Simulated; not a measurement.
# What other settings do to the phonons of CaSe(001) slab, 2 layers, part 2 of 2

Which inputs matter for the phonons of CaSe(001) slab, 2 layers, and which break the run?

DFT PBEsol, scalar-relativistic, plane waves, PAW; PAW set soft_1.

So far, highest frequency on the path or at a solved wavevector (cm⁻¹): step 3 (phonons on a q mesh) 269.

### 4. Test: a larger cell

The change under test: a larger cell. A larger cell should soften most modes. Against the base run the input also has a 2×2×1 q mesh, its own field response in place of the typed tensors and a cap on SCF iterations.

File input.yaml:

```yaml
crystal:
  lattice:
    - [3.047180713, 3.047180713, 0.0]
    - [-3.047180713, 3.047180713, 0.0]
    - [0.0, 0.0, 31.5032115328]
  atoms:
    - { symbol: Ca, position: [0.0, 0.0, 0.222833663] }
    - { symbol: Ca, position: [0.5, 0.5, 0.3141782535] }
    - { symbol: Se, position: [0.5, 0.5, 0.2162261319] }
    - { symbol: Se, position: [0.0, 0.0, 0.3207857846] }
  periodic: [true, true, false]
kpoints:
  mp_grid: { grid: [8, 8, 1] }
hamiltonian:
  xc: pbesol
  pseudopotentials: { kind: paw, paw: { folder: soft_1 }, xc_functional: pbe }
scf:
  occupations: { method: fixed }
  max_iter: 90
output:
  eigenvalues: true
phonons:
  method: dfpt
  dielectric: true
  qmesh: [2, 2, 1]
  temperatures: { t_max: 1000, t_step: 50 }
  qpath:
    path: [[0.0, 0.0, 0.0], [0.0, 0.5, 0.0], [0.5, 0.5, 0.0], [0.0, 0.0, 0.0]]
    npoints: 10
  isolated: true
```

On the command line:

```
$ dft run input.yaml --threads 4 --pin off --max-ram 16384MiB --backend cpu --events-out ev --progress --plain --runs-dir out
```

Numbers of over 12 decimals in the logs are rounded to 6 here.

Output:

```text
[...]
Crystal: 4 atoms, lattice volume = 585.034 Å³
Basis set: ecut = 420 eV, 11385 PW (Γ), exchange–correlation on 60×60×432 points (8 copies of the dense FFT grid, shifted against one another)
Bands: 32, of which v1, the nominal top of the filled ones, is band 26 counted from 1 (25 counted from 0)
Symmetry: 16 space group operations
k-points: 21 of 64 (irreducible under 2 space group operations, time reversal used)
[...]
SCF iter   1: F=—  HF=-14443.670607 eV  |F-HF|=—  |Δ(HF+E_count)|=         —  Δρ=1.29e-2  dr2=3.04e0  ethr=3.10e-3  ⟨swp⟩=9.6  Hψ=3388  notcnv=0  defer=89
[...]
SCF iter  10: F=-14442.808956 eV  HF=-14442.808956 eV  |F-HF|=1.62e-10  |Δ(HF+E_count)|=   3.89e-9  Δρ=9.99e-8  dr2=6.99e-11  ethr=1.00e-12  ⟨swp⟩=32.3  Hψ=8637  notcnv=0
SCF 1 converged in 10 iterations: F = -14442.808956 eV  dr2 = 6.99e-11
[...]
Bands: 27, of which v1, the nominal top of the filled ones, is band 26 counted from 1 (25 counted from 0)
k-points: 10 of 64 (irreducible under 8 space group operations)
[...]
Eigensolver: Dense (10 Hₖ)
SCF iter   1: F=—  HF=-14442.794667 eV  |F-HF|=—  |Δ(HF+E_count)|=         —  Δρ=4.79e-5  dr2=3.19e-6  ethr=1.00e-1
[...]
SCF iter   4: F=-14442.794675 eV  HF=-14442.794675 eV  |F-HF|=9.36e-9  |Δ(HF+E_count)|=   1.48e-8  Δρ=6.64e-7  dr2=3.05e-9  ethr=2.14e-10
SCF 1 converged in 4 iterations: F = -14442.794675 eV  dr2 = 3.05e-9
[...]
SCF converged after 10 iterations
Free energy (F): -14442.808956 eV
[...]
Internal energy: -14442.808956 eV  (E = F + TS)
E sigma→0 (E₀):  -14442.808956 eV
Fermi energy:    -4.996022 eV
[...]
--- Band table (eV; the first three rows and the last of 21) ---
  k-point 0: bands = [... 22 lower, -5.2879, -5.2879, -4.9960, -4.9960, -2.4897, -2.2468, -1.6763 (-1.6763°), -1.0943 (-1.0943°), ... 2 higher]
  k-point 1: bands = [... 22 lower, -5.4065, -5.4039, -5.3613, -5.1058, -2.1772, -1.9624, -1.3862 (-1.3862°), -1.0341 (-1.0341°), ... 2 higher]
  k-point 2: bands = [... 22 lower, -5.8962, -5.5198, -5.4534, -5.3447, -1.6294, -1.5022, -0.9779 (-0.9778°), -0.8912 (-0.8912°), ... 2 higher]
  k-point 20: bands = [... 22 lower, -6.1242, -6.1242, -5.4557, -5.4557, -2.1060, -2.1060, -0.2983, -0.2983, ... 2 higher]
  ° read free of the cell's end (the report's vacuum.weakly_bound_levels)
[...]
ASR residual: 7.088e-5 → 0.000e0 eV/Å²; symmetrization residual: 1.140e-5 eV/Å²
[...]
ASR residual per site (eV/Å²): 7.08e-5 7.09e-5 4.82e-5 4.42e-5
[...]
ε∞ (high-frequency dielectric tensor):
        1.970597     0.000000     0.000000
        0.000000     1.970597     0.000000
        0.000000     0.000000     1.175645
[...]
2.433233     0.000000     0.000000
        0.000000     2.433233     0.000000
        0.000000     0.000000     0.440332
[...]
Born effective charges Z* (e; rows j = field, columns β = displacement):
    site 0:
         2.60822    0.00000   -0.00000
        -0.00000    2.60822   -0.00000
         0.00000    0.00000    0.40225
    site 1:
         2.60822    0.00000    0.00000
        -0.00000    2.60822   -0.00000
        -0.00000    0.00000    0.40225
    site 2:
        -2.60822    0.00000    0.00000
         0.00000   -2.60822    0.00000
         0.00000    0.00000   -0.40225
    site 3:
        -2.60822   -0.00000   -0.00000
        -0.00000   -2.60822   -0.00000
        -0.00000   -0.00000   -0.40225
  Z* charge neutrality: 3.414e-3 e pre-enforcement
[...]
optical modes at Γ without the LO–TO term, one row a degenerate level:
      ω (cm⁻¹)  modes    IR ((D/Å)²/amu)
         70.41      2             0.0000
         89.38      1             0.0000
        124.96      2             0.0000
        125.90      2            23.6136
        138.44      1             0.0000
        181.38      1             0.2808
--- Phonons (arbitrary-q DFPT): 3 irreducible q on the 2×2×1 mesh ---
[...]
interpolated dispersion: 31 rows × 12 modes
[...]
```

It took 5.2 min on 4 threads of Arm Neoverse V2, shared host; peak memory 2.4 GiB; 20 min of CPU time.

The run finished. A setting was moved off its sound value on purpose, so it serves as a test and not as the result.

The fault put into the input: a cell 6 % too long on each side.

### 5. Test: first element's mass doubled

The change under test: first element's mass doubled. Force constants stay, and frequencies scale with the masses. Against the base run the input also has a 2×2×1 q mesh and no typed dielectric and Born tensors.

input.yaml, the sections that differ from step 4:

```yaml
crystal:
  lattice:
    - [2.8746987859, 2.8746987859, 0.0]
    - [-2.8746987859, 2.8746987859, 0.0]
    - [0.0, 0.0, 29.72001088]
  atoms:
    - { symbol: Ca, position: [0.0, 0.0, 0.222833663] }
    - { symbol: Ca, position: [0.5, 0.5, 0.3141782535] }
    - { symbol: Se, position: [0.5, 0.5, 0.2162261319] }
    - { symbol: Se, position: [0.0, 0.0, 0.3207857846] }
  periodic: [true, true, false]
scf:
  occupations: { method: fixed }
phonons:
  method: dfpt
  qmesh: [2, 2, 1]
  temperatures: { t_max: 1000, t_step: 50 }
  qpath:
    path: [[0.0, 0.0, 0.0], [0.0, 0.5, 0.0], [0.5, 0.5, 0.0], [0.0, 0.0, 0.0]]
    npoints: 10
  masses: [{ species: Ca, mass: 80.156 }]
# kpoints, hamiltonian, output: as in step 4
```

Output:

```text
[...]
Crystal: 4 atoms, lattice volume = 491.206 Å³
Basis set: ecut = 420 eV, 9635 PW (Γ), exchange–correlation on 60×60×400 points (8 copies of the dense FFT grid, shifted against one another)
Bands: 32, of which v1, the nominal top of the filled ones, is band 26 counted from 1 (25 counted from 0)
Symmetry: 16 space group operations
k-points: 15 of 64 (irreducible under 8 space group operations)
[...]
SCF iter   1: F=—  HF=-14444.155307 eV  |F-HF|=—  |Δ(HF+E_count)|=         —  Δρ=1.37e-2  dr2=3.05e0  ethr=3.10e-3  ⟨swp⟩=10.3  Hψ=2694  notcnv=0  defer=62
[...]
SCF iter  12: F=-14443.233636 eV  HF=-14443.233636 eV  |F-HF|=1.82e-11  |Δ(HF+E_count)|=  1.09e-11  Δρ=1.38e-8  dr2=2.75e-12  ethr=1.00e-12  ⟨swp⟩=36.0  Hψ=5201  notcnv=0
SCF 1 converged in 12 iterations: F = -14443.233636 eV  dr2 = 2.75e-12
[...]
SCF converged after 12 iterations
Free energy (F): -14443.233636 eV
[...]
Internal energy: -14443.233636 eV  (E = F + TS)
E sigma→0 (E₀):  -14443.233636 eV
Fermi energy:    -4.905885 eV
[...]
--- Band table (eV; the first three rows and the last of 15) ---
  k-point 0: bands = [... 22 lower, -5.2395, -5.2395, -4.9059, -4.9059, -2.6713, -1.8123 (-1.8123°), -1.6733 (-1.6732°), -0.6837, ... 2 higher]
  k-point 1: bands = [... 22 lower, -5.5367, -5.4209, -5.3558, -5.0710, -2.2448, -1.6285 (-1.6285°), -1.2908 (-1.2908°), -0.8113 (-0.8115°), ... 2 higher]
  k-point 2: bands = [... 22 lower, -6.0874, -5.6529, -5.6025, -5.4155, -1.5103, -1.2292 (-1.2292°), -0.8258 (-0.8258°), -0.6603 (-0.6603°), ... 2 higher]
  k-point 14: bands = [... 22 lower, -6.2630, -6.2630, -5.5713, -5.5713, -2.1834, -2.1834, 0.4169, 0.4169, ... 2 higher]
  ° read free of the cell's end (the report's vacuum.weakly_bound_levels)
[...]
ASR residual: 3.428e-5 → 0.000e0 eV/Å²; symmetrization residual: 2.212e-5 eV/Å²
[...]
ASR residual per site (eV/Å²): 3.03e-5 2.53e-5 3.40e-5 3.43e-5
[...]
--- Phonons (arbitrary-q DFPT): 3 irreducible q on the 2×2×1 mesh ---
[...]
interpolated dispersion: 31 rows × 12 modes
[...]
zero-point energy: 0.090873 eV/cell   skipped modes (ω ≤ 0): 4, of them read as no rigid motion or as one in doubt: 1 (1.562e-2 modes/cell left out, lowest -3.47 cm⁻¹)   left out of the sums: 2.28e-3 of the cell's modes: C_V's classical limit lies that fraction below 3 k_B per atom; for a crystal, a wire or a layer, F and S can be off by more, and a phonons.interpolated_qmesh denser along its periods is the remedy for the sampling
```

The job ended after 4.3 min (4 threads; peak memory 2 GiB).

This step gave:

```yaml
sum_rule_residual_before_enforcement: 3.43e-5 eV/Å²
lowest_frequency_on_the_path: -3.496 cm⁻¹
highest_frequency_on_the_path_or_at_a_solved_wavevector: 188 cm⁻¹
mean_frequency: 122.4 cm⁻¹
highest_optical_mode_at_the_zone_centre_no_lo_to_term: 171.0 cm⁻¹
lowest_optical_zone_centre_mode: 62.3 cm⁻¹
lowest_mode_on_the_q_mesh_acoustic_modes_at_gamma_apart: 59.12 cm⁻¹
zero_point_energy_per_atom: 22.72 meV
heat_capacity_at_300_k: 24.10 J/(mol atoms K)
vibrational_entropy_at_300_k: 40.77 J/(mol atoms K)
```

Frequencies (cm⁻¹) solved at each irreducible wavevector; negative means imaginary. Frequencies by wavevector, by row:

| q in reciprocal lattice units | star | mode 1 | mode 2 | mode 3 | mode 4 | mode 10 | mode 11 | mode 12 |
| --- | --- | --- | --- | --- | --- | --- | --- | --- |
| 0 0 0 | 1 | 0 | 0 | 0 | 62.3 | 166.1 | 166.1 | 171 |
| 0 -0.5 0 | 2 | 67 | 67 | 117.4 | 117.4 | 160.2 | 185.2 | 185.2 |
| -0.5 -0.5 0 | 1 | 59.1 | 59.1 | 81 | 81 | 173.2 | 176 | 176 |

With first element's mass doubled the lowest optical mode at Γ goes from 71.3 to 62.3 cm⁻¹ and the highest from 209.2 to 171.0 cm⁻¹.

### 6. What came out

```json
{
  "highest optical mode at the zone centre (no LO-TO term), base": "209 cm⁻¹",
  "lowest optical zone-centre mode, base": "71.3 cm⁻¹",
  "highest optical mode at the zone centre (no LO-TO term), first element's mass doubled": "171 cm⁻¹",
  "lowest optical zone-centre mode, first element's mass doubled": "62.3 cm⁻¹"
}
```

**Reading.** With a larger cell the modes at Γ move by up to 80.2 cm⁻¹, and the result is not to be trusted. With first element's mass doubled the lowest optical mode at Γ goes from 71.3 to 62.3 cm⁻¹ and the highest from 209.2 to 171.0 cm⁻¹. In a sheet or slab the interpolated bending branch near Γ is rough, since the rotational sum rule isn't imposed. Dielectric tensors refer to the cell with its vacuum. The PAW files were made for PBE and serve the other functionals too. The starting cell was built on a prototype and not taken from a measurement. These are harmonic frequencies at zero temperature: anharmonic shifts, linewidths and thermal expansion are left out.

[Logs are printed without paths, hosts, clocks, repeated set-up lines and the standing remarks that a program may print on its own settings, such as how far it seeks lower states.]

[Hosts, paths, dates, database ids (printed as entryN), source tags and the programs' standing remarks are cut or masked in the printed files.]
